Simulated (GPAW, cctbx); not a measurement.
## Reading charge transfer from structure factors

PbSe, Fm-3m (no. 225), a = 6.2087 Å, b = 6.2087 Å, c = 6.2087 Å, α = 90.00°, β = 90.00°, γ = 90.00°.

```csv
atom,mult.,x,y,z
Pb1,4,0,0,0
Se1,4,1/2,0,0
```

The structure was built from the rock-salt structure type, with a starting volume within about 10 % of a database entry's, and then relaxed; it need not be the stable form.

Absolute values of the static structure factors of the conventional cell from DFT (PBE, GPAW) against free spherical atoms, in electrons:

| hkl | d (Å) | free atoms | crystal |
| --- | --- | --- | --- |
| 111 | 3.585 | 179.10 | 178.28 |
| 020 | 3.104 | 405.47 | 405.92 |
| 022 | 2.195 | 372.44 | 372.31 |
| 131 | 1.872 | 159.20 | 159.65 |
| 222 | 1.792 | 348.98 | 348.69 |
| 040 | 1.552 | 330.58 | 330.83 |
| 133 | 1.424 | 145.47 | 145.61 |
| 042 | 1.388 | 315.36 | 315.40 |
| 242 | 1.267 | 302.33 | 302.31 |
| 333 | 1.195 | 135.48 | 135.48 |

**Question.** Which way does charge move, and which reflections show it best?

Project each element's phase sum on the total phase. At low angle |F| should rise if density moves to atoms that scatter in phase and fall if it moves to atoms that scatter against it.

| hkl | Pb in phase | Se in phase | change (e) | (%) |
| --- | --- | --- | --- | --- |
| 111 | +4.0 | -4.0 | -0.82 | -0.5 |
| 020 | +4.0 | +4.0 | +0.45 | +0.1 |
| 022 | +4.0 | +4.0 | -0.13 | 0.0 |
| 131 | +4.0 | -4.0 | +0.45 | +0.3 |
| 222 | +4.0 | +4.0 | -0.28 | -0.1 |
| 040 | +4.0 | +4.0 | +0.25 | +0.1 |
| 133 | +4.0 | -4.0 | +0.14 | +0.1 |
| 042 | +4.0 | +4.0 | +0.04 | 0.0 |

Low-angle reflections that set elements apart and change by more than 0.05 e: 111 and 131. The real-space density gives Voronoi charges Pb +0.31, Se -0.31 e. The signs that these charges predict hold for 111 and fail for 131, so the simple rule can't give the direction here. The reflections see the density near the nuclei and the atoms' change of size and shape; Voronoi cells count what crosses the midplanes.

What the underlying runs cost (PbSe), on shared hosts:

| program | run | level | atoms | k-mesh | cutoff | hardware | wall time |
| --- | --- | --- | --- | --- | --- | --- | --- |
| GPAW | relaxation | PBE | 2 | 4×4×4 | 570 eV | 4 MPI ranks of Arm Neoverse V2 | 7.5 s |
| GPAW | SCF and density | PBE | 2 | 5×5×5 | 450 eV | 4 MPI ranks of Arm Neoverse V2 | 4.6 s |
| cctbx | structure factors | – | – | – | – | 1 thread of Arm Neoverse V2 | 0.25 s |

Each time is that of one step. Some steps read the files of earlier runs, which need not all be listed here.

[Outputs are excerpts: Python notices, other lines and further rows are left out; steps that failed or that the build refused (PBEsol, TPSS) are not shown.]

[Logs are printed without paths, hosts, clocks, repeated set-up lines and the standing remarks that a program may print on its own settings, such as how far it seeks lower states.]
